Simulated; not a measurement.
Entries from a set of simulations; values are calculated unless marked as measured.

**Gaps and forces of random alloy of the polar orthorhombic (Pca2_1) HfO2 with Si on Hf sites line, x = 0.125 (96 atoms) up the ladder of functionals**

The cell holds 96 atoms: 28 Hf, 64 O and 4 Si. Cell: a = 10.448 Å, b = 10.012 Å, c = 10.071 Å, α = 90.0°, β = 90.0°, γ = 90.0°. It derives from HfO2 (polar orthorhombic (Pca2_1) HfO2 with Si on Hf sites) and SiO2, repeated 2×2×2. polar orthorhombic (Pca2_1) HfO2 with Si on Hf sites: 96 atoms, 4 of 32 Hf sites given to Si at random, cell and internal coordinates interpolated linearly between the end members (Vegard's rule); not relaxed, displaced by a Gaussian of 0.02 A. Lattice constants are starting values near those of PBE.

- method: Kohn-Sham DFT, PBE, PAW (set soft_2), plane waves (and 5 further levels or steps)
- program: unnamed code
- settings of one run: cutoff 420 eV, 1×1×1 k-mesh, fixed occupations, threads 4, repeats 1×1×1, PAW set soft 2
- cost: 6 runs, 12 min in all on 4 threads of AMD EPYC 7B13 (Zen 3), shared host (the runs of this entry)
- notes: One k-point samples the zone, so gaps and level spacings can miss the band edges. The geometry was built by rule, was displaced at random and isn’t relaxed at this level: its force components are 0.84 eV/Å r.m.s. The host structure and its lattice constant were typed by rule, without a check against the phase diagram. Only the Γ point is sampled, in a cell whose shortest periodic width is 10 Å. No spin–orbit coupling is included, so levels derived from the heavy atoms are approximate.
- free energy per atom: -4991.6714 eV/atom
- density: 9.669 g/cm³
- pressure: 4.049 GPa
- r.m.s. force component: 0.8408 eV/Å
- spacing of highest filled and lowest empty level: 2.114 eV
- wall time of the 6 DFT runs: 12 min

In order of size, the gap is 2.03 eV (LDA), 2.09 eV (PBEsol), 2.11 eV (PBE), 2.65 eV (r2SCAN) and 3.59 eV (HSE06). Among the changes of functional, dispersion, potentials or spin set against this reference that can be judged, functional HSE06 moves the forces most, by 96 meV/Å r.m.s. (11 %). Left aside here: hamiltonian.hubbard.double_counting = "fll", hamiltonian.hubbard.sites = [{"species": "Hf", "l": "d", "u_eff": 6.0}], scf.occupations.method = "gaussian" and scf.occupations.width = 0.005 (168 meV/Å).

[Hosts, paths, dates, database ids (printed as entryN), source tags and the programs' standing remarks are cut or masked in the printed files.]
